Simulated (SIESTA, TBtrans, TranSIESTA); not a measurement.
# Transport through 3 layers of Pt in Ni(111), on the host's in-plane sites, part 3 of 4

How much does the conductance of 3 layers of Pt in Ni(111), on the host's in-plane sites change when one lead's moments are turned? The current runs along the third cell vector; the first and last atoms are layers of the leads.

SIESTA 5.4.2, TranSIESTA 5.4.2 and TBtrans 5.4.2; PBE, numerical atomic orbitals (SZP), PseudoDojo norm-conserving files converted to PSML; Green functions with half-infinite leads (the session's first sound run).

So far. Step 2 (Bulk run of the lead): SIESTA lists orbital radii in bohr. The longest on the lead's atoms, 6.17 bohr, is 3.26 Å, so two such orbitals overlap up to 6.53 Å; the nearest atoms of layers two apart are 14.30 Å apart. The projectors of the pseudopotentials let the Hamiltonian reach a little farther than the overlap. Step 3 (The junction at zero bias, case parallel): The open region is not held to a fixed charge; it ends 3.8e-5 electron over neutrality, which is small.

**4. Transmission at zero bias, case parallel**

This step: PBE, numerical atomic orbitals (SZP), PseudoDojo norm-conserving files converted to PSML; open system by non-equilibrium Green functions (TBtrans 5.4.2).

T(E) comes from the Green function of the saved Hamiltonian with both leads attached, energy by energy.

The input, TBT.fdf:

```
TS.Voltage 0 eV
%block TBT.k
  20 0 0 0.0
  0 20 0 0.0
  0 0 1 0.0
%endblock TBT.k
%block TBT.Contour.line
  from -1.02 eV to 1.02 eV
  delta 0.04 eV
  method mid-rule
%endblock TBT.Contour.line
TBT.T.Bulk true
TBT.DOS.Gf true
TBT.T.Eig 0
TBT.Elecs.Eta 0.0001 eV
%include DEV.fdf
```

Launch:

```
> OMP_NUM_THREADS=1 mpirun -n 4 tbtrans TBT.fdf > parallel.tbt0.out
```

Output:

```text
[set-up: chosen lines alone; mixer, timer, moment and ruler lines and repeats of a warning are left out throughout]
                           *  WELCOME TO TBtrans  *
reinit: Reading from file TBT.fdf
reinit: System Label: DEV
tbt: Number of transport k-points = 202
tbt: Electronic temperature (reference)             =  300.0000 K
tbt: No applied bias
tbt:           >> Electrodes <<
tbt: >> Left
tbt:   Chemical shift                               =    0.000000 eV
tbt:   Electronic temperature                       =  300.000000 K
tbt:   Electrode self-energy imaginary Eta          =  0.1000E-03 eV
tbt: >> Right
tbt:   Chemical shift                               =    0.000000 eV
tbt:   Electronic temperature                       =  300.000000 K
tbt:   Electrode self-energy imaginary Eta          =  0.1000E-03 eV
ts:              >> TBtrans contour <<
 Left principal cell is perfect!
 Right principal cell is perfect!
Region (9): [A]-device
  [ 7 -- 15 ]
  [ 1 -- 6 ]
  [ 7 -- 9 ]
  [ 16 -- 21 ]
  [ 13 -- 15 ]
Region (4): [TRI] device region
tbt: [memory] sum of electrode and sparse: 5.254 MB
tbt: Estimated file size of DEV.TBT_UP.nc: 10.859 MB
[...]
Currents (ensure entire Fermi function window):
Left -> Right, V [V] / I [A]:  0.00000     V /  0.00000     A
Left -> Right, V [V] / P [W]:  0.00000     V /  0.00000     W
[...]
tbt: Estimated file size of DEV.TBT_DN.nc: 10.859 MB
[...]
Currents (ensure entire Fermi function window):
Left -> Right, V [V] / I [A]:  0.00000     V /  0.00000     A
Left -> Right, V [V] / P [W]:  0.00000     V /  0.00000     W
```

Wall time 4.5 min (4 MPI ranks of Arm Neoverse V1, shared host); peak memory 0.27 GiB.

Numbers from this step:

```yaml
transmission_of_spin_up: 0.3812
transmission_of_spin_down: 0.5994
open_channels_spin_up: 0.6669
open_channels_spin_down: 1.755
conductance: 0.4910 G₀
conductance_per_area: 7.09e14 S/m²
```

Each spin. The transmission by energy, zero at the Fermi level:

| energy (eV) | up | down |
| --- | --- | --- |
| -1.000 | 1.03 | 0.410 |
| -0.920 | 1.09 | 0.574 |
| -0.800 | 1.01 | 0.567 |
| -0.720 | 0.904 | 0.650 |
| -0.600 | 0.614 | 0.471 |
| -0.520 | 0.436 | 0.546 |
| -0.440 | 0.484 | 0.633 |
| -0.320 | 0.442 | 0.566 |
| -0.240 | 0.428 | 0.655 |
| -0.160 | 0.405 | 0.647 |
| -0.040 | 0.393 | 0.600 |
| 0.000 | 0.381 | 0.599 |
| 0.040 | 0.377 | 0.597 |
| 0.160 | 0.316 | 0.613 |
| 0.240 | 0.323 | 0.582 |
| 0.320 | 0.340 | 0.586 |
| 0.440 | 0.327 | 0.393 |
| 0.520 | 0.315 | 0.372 |
| 0.600 | 0.304 | 0.361 |
| 0.720 | 0.286 | 0.353 |
| 0.800 | 0.269 | 0.331 |
| 0.920 | 0.228 | 0.298 |
| 1.000 | 0.244 | 0.269 |

At the mean Fermi level; k in fractions of b1, b2. Transmission by k, spin up, the first 40 of 202 rows:

| k1 | k2 | weight | t |
| --- | --- | --- | --- |
| -0.45 | -2.80e-18 | 0.005 | 0.1431 |
| -0.4 | 9.44e-18 | 0.005 | 0.9176 |
| -0.35 | -1.37e-17 | 0.005 | 0.9995 |
| -0.3 | -1.94e-17 | 0.005 | 0.9761 |
| -0.25 | -7.52e-18 | 0.005 | 0.8812 |
| -0.2 | 4.72e-18 | 0.005 | 0.7068 |
| -0.15 | -9.71e-18 | 0.005 | 0.4515 |
| -0.1 | 2.36e-18 | 0.005 | 0.1569 |
| -0.05 | 1.18e-18 | 0.005 | 2.54e-11 |
| 0 | 0 | 0.0025 | 4.22e-13 |
| 0.5 | 1.50e-17 | 0.0025 | 0.0957 |
| -0.45 | 0.05 | 0.005 | 0.2608 |
| -0.4 | 0.05 | 0.005 | 0.9713 |
| -0.35 | 0.05 | 0.005 | 0.9976 |
| -0.3 | 0.05 | 0.005 | 0.7409 |
| -0.25 | 0.05 | 0.005 | 0.9638 |
| -0.2 | 0.05 | 0.005 | 0.829 |
| -0.15 | 0.05 | 0.005 | 0.6299 |
| -0.1 | 0.05 | 0.005 | 0.2032 |
| -0.05 | 0.05 | 0.005 | 0.05694 |
| 0 | 0.05 | 0.005 | 2.54e-11 |
| 0.05 | 0.05 | 0.005 | 2.53e-11 |
| 0.1 | 0.05 | 0.005 | 0.05689 |
| 0.15 | 0.05 | 0.005 | 0.2031 |
| 0.2 | 0.05 | 0.005 | 0.6299 |
| 0.25 | 0.05 | 0.005 | 0.829 |
| 0.3 | 0.05 | 0.005 | 0.9639 |
| 0.35 | 0.05 | 0.005 | 0.7415 |
| 0.4 | 0.05 | 0.005 | 0.9976 |
| 0.45 | 0.05 | 0.005 | 0.9711 |
| 0.5 | 0.05 | 0.005 | 0.2609 |
| -0.45 | 0.1 | 0.005 | 6.35e-10 |
| -0.4 | 0.1 | 0.005 | 1.07e-9 |
| -0.35 | 0.1 | 0.005 | 0.5446 |
| -0.3 | 0.1 | 0.005 | 0.5475 |
| -0.25 | 0.1 | 0.005 | 0.1939 |
| -0.2 | 0.1 | 0.005 | 0.9699 |
| -0.15 | 0.1 | 0.005 | 0.8117 |
| -0.1 | 0.1 | 0.005 | 0.6182 |
| -0.05 | 0.1 | 0.005 | 0.2032 |

Mulliken DOS an atom, spin up over height of the atomic layer and energy from the Fermi level.

Ten even steps from '0' (0.1 states/eV) to '9' (11.8 states/eV), each cell a mean:
```
000000000
000000000
000000000
000000000
000000000
000000000
000000000
000000000
000000000
002393200
000000000
000000000
000000000
000000000
000000000
000000000
000000000
000000000
111000111
211000112
111000111
011000110
```
Columns: height of the atomic layer (Å) from 13.2 to 32.1 (not evenly spaced); rows upwards: energy from the Fermi level (eV) from -1 to 1.

At the mean Fermi level; k in fractions of b1, b2. Transmission by k, spin down, the first 40 of 202 rows:

| k1 | k2 | weight | t |
| --- | --- | --- | --- |
| -0.45 | -2.80e-18 | 0.005 | 0.2421 |
| -0.4 | 9.44e-18 | 0.005 | 0.1908 |
| -0.35 | -1.37e-17 | 0.005 | 0.9582 |
| -0.3 | -1.94e-17 | 0.005 | 0.8889 |
| -0.25 | -7.52e-18 | 0.005 | 0.8206 |
| -0.2 | 4.72e-18 | 0.005 | 0.8889 |
| -0.15 | -9.71e-18 | 0.005 | 1.631 |
| -0.1 | 2.36e-18 | 0.005 | 1.078 |
| -0.05 | 1.18e-18 | 0.005 | 0.8574 |
| 0 | 0 | 0.0025 | 0.3155 |
| 0.5 | 1.50e-17 | 0.0025 | 0.2591 |
| -0.45 | 0.05 | 0.005 | 0.1554 |
| -0.4 | 0.05 | 0.005 | 0.9948 |
| -0.35 | 0.05 | 0.005 | 0.924 |
| -0.3 | 0.05 | 0.005 | 0.3631 |
| -0.25 | 0.05 | 0.005 | 0.8471 |
| -0.2 | 0.05 | 0.005 | 0.7625 |
| -0.15 | 0.05 | 0.005 | 0.8447 |
| -0.1 | 0.05 | 0.005 | 1.365 |
| -0.05 | 0.05 | 0.005 | 0.9772 |
| 0 | 0.05 | 0.005 | 0.8575 |
| 0.05 | 0.05 | 0.005 | 0.858 |
| 0.1 | 0.05 | 0.005 | 0.9768 |
| 0.15 | 0.05 | 0.005 | 1.364 |
| 0.2 | 0.05 | 0.005 | 0.8446 |
| 0.25 | 0.05 | 0.005 | 0.7625 |
| 0.3 | 0.05 | 0.005 | 0.8471 |
| 0.35 | 0.05 | 0.005 | 0.3639 |
| 0.4 | 0.05 | 0.005 | 0.9248 |
| 0.45 | 0.05 | 0.005 | 1.012 |
| 0.5 | 0.05 | 0.005 | 0.1552 |
| -0.45 | 0.1 | 0.005 | 1.11e-7 |
| -0.4 | 0.1 | 0.005 | 0.3127 |
| -0.35 | 0.1 | 0.005 | 0.8963 |
| -0.3 | 0.1 | 0.005 | 0.6555 |
| -0.25 | 0.1 | 0.005 | 0.2133 |
| -0.2 | 0.1 | 0.005 | 0.7967 |
| -0.15 | 0.1 | 0.005 | 0.6905 |
| -0.1 | 0.1 | 0.005 | 0.6927 |
| -0.05 | 0.1 | 0.005 | 1.365 |

Mulliken DOS an atom, spin down over height of the atomic layer and energy from the Fermi level.

Values in states/eV, 22 rows by 9 columns, each cell a mean:
```
0.19 0.22 0.19 0.20 0.14 0.20 0.19 0.22 0.19
0.35 0.31 0.21 0.17 0.10 0.17 0.21 0.31 0.35
0.22 0.22 0.18 0.15 0.11 0.15 0.18 0.22 0.22
0.17 0.18 0.18 0.13 0.12 0.13 0.18 0.18 0.17
0.15 0.17 0.20 0.12 0.13 0.12 0.20 0.17 0.15
0.16 0.20 0.25 0.13 0.14 0.13 0.25 0.20 0.16
1.23 1.41 1.88 0.99 1.36 0.99 1.88 1.41 1.23
1.04 1.12 1.35 0.33 0.39 0.33 1.35 1.12 1.04
1.67 1.64 1.77 0.46 0.51 0.46 1.77 1.64 1.67
2.31 2.27 2.12 0.78 0.72 0.78 2.12 2.27 2.31
1.54 1.68 1.81 0.60 0.63 0.60 1.81 1.69 1.54
1.18 1.25 1.55 0.69 0.64 0.69 1.55 1.25 1.18
1.09 1.01 1.23 0.64 0.69 0.64 1.23 1.01 1.09
1.32 1.26 1.67 0.75 0.74 0.75 1.67 1.26 1.32
0.82 0.80 1.18 0.58 0.58 0.58 1.18 0.80 0.82
1.22 0.94 1.73 0.82 1.38 0.82 1.73 0.94 1.22
1.28 1.01 1.39 0.56 0.79 0.56 1.39 1.01 1.28
1.10 1.05 1.10 0.48 0.65 0.48 1.10 1.05 1.10
1.34 1.17 1.19 0.58 1.08 0.58 1.19 1.17 1.34
1.54 1.26 1.62 0.85 2.18 0.85 1.62 1.26 1.54
1.27 1.13 1.39 0.81 1.24 0.81 1.39 1.13 1.27
0.86 0.98 1.11 0.64 0.96 0.64 1.11 0.98 0.86
```
Columns: height of the atomic layer (Å) from 13.2 to 32.1 (not evenly spaced); rows upwards: energy from the Fermi level (eV) from -1 to 1.

Each spin. Table of open channels of the lead by energy, zero at the Fermi level:

| energy (eV) | up | down |
| --- | --- | --- |
| -1.000 | 1.68 | 1.26 |
| -0.920 | 1.81 | 1.49 |
| -0.880 | 1.83 | 1.47 |
| -0.800 | 2.07 | 1.58 |
| -0.720 | 2.00 | 1.56 |
| -0.640 | 1.40 | 1.43 |
| -0.600 | 1.16 | 1.43 |
| -0.520 | 0.547 | 1.53 |
| -0.440 | 0.607 | 1.43 |
| -0.360 | 0.636 | 1.40 |
| -0.320 | 0.607 | 1.37 |
| -0.240 | 0.667 | 1.55 |
| -0.160 | 0.652 | 1.58 |
| -0.120 | 0.637 | 1.47 |
| -0.040 | 0.667 | 1.66 |
| 0.000 | 0.667 | 1.75 |
| 0.040 | 0.667 | 1.76 |
| 0.120 | 0.697 | 1.85 |
| 0.160 | 0.726 | 1.80 |
| 0.240 | 0.727 | 1.26 |
| 0.320 | 0.727 | 1.04 |
| 0.360 | 0.727 | 1.07 |
| 0.440 | 0.727 | 0.651 |
| 0.520 | 0.757 | 0.637 |
| 0.600 | 0.757 | 0.637 |
| 0.640 | 0.742 | 0.637 |
| 0.720 | 0.787 | 0.667 |
| 0.800 | 0.787 | 0.726 |
| 0.880 | 0.787 | 0.775 |
| 0.920 | 0.787 | 0.757 |
| 1.000 | 0.787 | 0.742 |

The conductance is 0.491 G0. By hand: With G0 = 2e²/h = 77.48 µS, G = 0.491 × 77.48 µS = 38.0 µS, a resistance of 26.3 kΩ a cell. Per area that is a resistance of 0.00141 Ω µm².

**5. The second electrode, moments turned, case antiparallel**

This step: PBE, numerical atomic orbitals (SZP), PseudoDojo norm-conserving files converted to PSML; periodic bulk run (SIESTA 5.4.2).

System of this step: principal layer of the right lead, moments turned. The cell holds 6 atoms: 6 Ni. Its edges and angles: a = 2.489 Å, b = 2.489 Å, c = 12.194 Å, α = 90.0°, β = 90.0°, γ = 60.0°. The structure's axis is c.

With opposed moments the two leads differ, so the upper one needs an electrode run of its own, started with the moments turned.

The input, ELECR.fdf:

```
SystemLabel ELECR
NumberOfAtoms 6
NumberOfSpecies 2
%block ChemicalSpeciesLabel
  1 28 Ni
  2 78 Pt
%endblock ChemicalSpeciesLabel
LatticeConstant 1.0 Ang
%block LatticeVectors
  2.489016 0.000000 0.000000
  1.244508 2.155551 0.000000
  0.000000 0.000000 12.193638
%endblock LatticeVectors
AtomicCoordinatesFormat Ang
%block AtomicCoordinatesAndAtomicSpecies
  0.000000 0.000000 1.016136 1
  1.244508 0.718517 3.048409 1
  2.489016 1.437034 5.080682 1
  0.000000 0.000000 7.112955 1
  1.244508 0.718517 9.145228 1
  2.489016 1.437034 11.177501 1
%endblock AtomicCoordinatesAndAtomicSpecies
%block DM.InitSpin
  1 -0.70
  2 -0.70
  3 -0.70
  4 -0.70
  5 -0.70
  6 -0.70
%endblock DM.InitSpin
XC.Functional GGA
XC.Authors PBE
PAO.BasisSize SZP
PAO.EnergyShift 0.01 Ry
PAO.SplitNorm 0.15
Mesh.Cutoff 300 Ry
ElectronicTemperature 300 K
Spin polarized
MaxSCFIterations 200
SCF.MustConverge true
SCF.DM.Tolerance 0.0001
SCF.H.Tolerance 0.001 eV
SCF.Mixer.Method Pulay
SCF.Mixer.Weight 0.05
SCF.Mixer.History 10
WriteMullikenPop 1
%block kgrid.MonkhorstPack
  10 0 0 0.0
  0 10 0 0.0
  0 0 8 0.0
%endblock kgrid.MonkhorstPack
Diag.ParallelOverK true
TS.HS.Save true
TS.DE.Save true
```

Launch:

```
> OMP_NUM_THREADS=1 mpirun -n 4 siesta ELECR.fdf > antiparallel.lead2.out
```

Output:

```text
[set-up: chosen lines alone; mixer, timer, moment and ruler lines and repeats of a warning are left out throughout]
                           *  WELCOME TO SIESTA  *
reinit: Reading from file ELECR.fdf
reinit: System Label: ELECR
Semicore shell(s) with  8 electrons included in the valence for Ni
Semicore shell(s) with  8 electrons included in the valence for Pt
# WARNING: This information might be incomplete!
siesta: System type = bulk
initatomlists: Number of atoms, orbitals, and projectors:      6    78   108
redata: Spin configuration                          = collinear
redata: Mesh Cutoff                                 =   300.0000 Ry
redata: Max. number of SCF Iter                     =      200
Total number of electrons:   108.000000
siesta: k-grid: Number of k-points = 449
Attempting to read DM from file... Failed...
InitMesh: MESH = 24 x 24 x 128 = 73728
InitMesh: Mesh cutoff (required, used) =   300.000   304.548 Ry
[...]
iscf     Eharris(eV)        E_KS(eV)     FreeEng(eV)     dDmax    Ef(eV) dHmax(eV)
   scf:    1   -27373.071437   -27378.057431   -27378.079265  0.908078 -0.913461  7.684581
   scf:    2   -27380.580183   -27379.343296   -27379.365322  0.014322 -1.161329  6.788759
   scf:    3   -27385.237033   -27383.734921   -27383.758129  0.093632 -2.994284  0.206974
   scf:    4   -27383.745897   -27383.745997   -27383.768872  0.005237 -2.884696  0.370918
   scf:    5   -27383.766966   -27383.756310   -27383.778612  0.004680 -2.890087  0.156147
   scf:    6   -27383.758581   -27383.757550   -27383.779812  0.000918 -2.905185  0.059073
   scf:    7   -27383.758563   -27383.758123   -27383.780317  0.000745 -2.916886  0.018111
   scf:    8   -27383.758833   -27383.758471   -27383.780522  0.001409 -2.917547  0.027915
   scf:    9   -27383.758808   -27383.758637   -27383.780583  0.001049 -2.917663  0.008329
   scf:   10   -27383.758741   -27383.758692   -27383.780599  0.000486 -2.917719  0.008979
   scf:   11   -27383.758697   -27383.758695   -27383.780603  0.000045 -2.916879  0.005689
   scf:   12   -27383.758694   -27383.758694   -27383.780603  0.000020 -2.916869  0.005999
   scf:   13   -27383.758716   -27383.758706   -27383.780606  0.000061 -2.914688  0.000844
SCF Convergence by DM+H criterion
max |DM_out - DM_in|         :     0.0000610126
max |H_out - H_in|      (eV) :     0.0008441119
SCF cycle converged after 13 iterations
[...]
siesta: E_KS(eV) =           -27383.7587
[...]
Max    0.000155    constrained
[...]
siesta: Final energy (eV):
siesta:  Band Struct. =   -3978.802361
siesta:       Kinetic =   13032.338937
siesta:       Hartree =    7717.678947
siesta:         Edftu =       0.000000
siesta:       Eso     =       0.000000
siesta:    Ext. field =       0.000000
siesta:         Exch. =   -3330.927214
siesta:         Corr. =    -180.811323
siesta:     Bulk bias =       0.000000
siesta:   Exch.-corr. =   -3511.738536
siesta:  Ion-electron =  -28805.246084
siesta:       Ion-ion =  -15816.791971
siesta:       Ekinion =       0.000000
siesta: D3 dispersion =       0.000000
siesta:         Total =  -27383.758706
siesta:         Fermi =      -2.914688
[...]
WARNING: BASIS_ENTHALPY and BASIS_HARRIS_ENTHALPY files are deprecated. They will be removed in future releases.
[...]
Mulliken Atomic Populations:
Atom #   charge [q] valence [e]      Sz [e]  Species
     1     0.000035   17.999965   -0.722191  Ni
     2    -0.000047   18.000047   -0.722153  Ni
     3     0.000013   17.999987   -0.722174  Ni
     4     0.000014   17.999986   -0.722175  Ni
     5    -0.000047   18.000047   -0.722153  Ni
     6     0.000033   17.999967   -0.722191  Ni
-------------------------------------------
 Total    -0.000000               -4.333038
[...]
Job completed
Job completed
```

Wall time 22 s (4 MPI ranks); peak memory 0.7 GiB.

Numbers from this step:

- orbitals: 78

Mulliken moment by atom:

| atom | Mulliken moment (μB) |
| --- | --- |
| Ni1 | -0.722 |
| Ni2 | -0.722 |
| Ni3 | -0.722 |
| Ni4 | -0.722 |
| Ni5 | -0.722 |
| Ni6 | -0.722 |

(Part 3 of 4 ends here.)

[Logs are printed without paths, hosts, clocks, repeated set-up lines and the standing remarks that a program may print on its own settings, such as how far it seeks lower states.]

[Hosts, paths, dates, database ids (printed as entryN), source tags and the programs' standing remarks are cut or masked in the printed files.]

[The hand estimate by Mott's formula is printed only where it lies within 25 % of the full integral.]
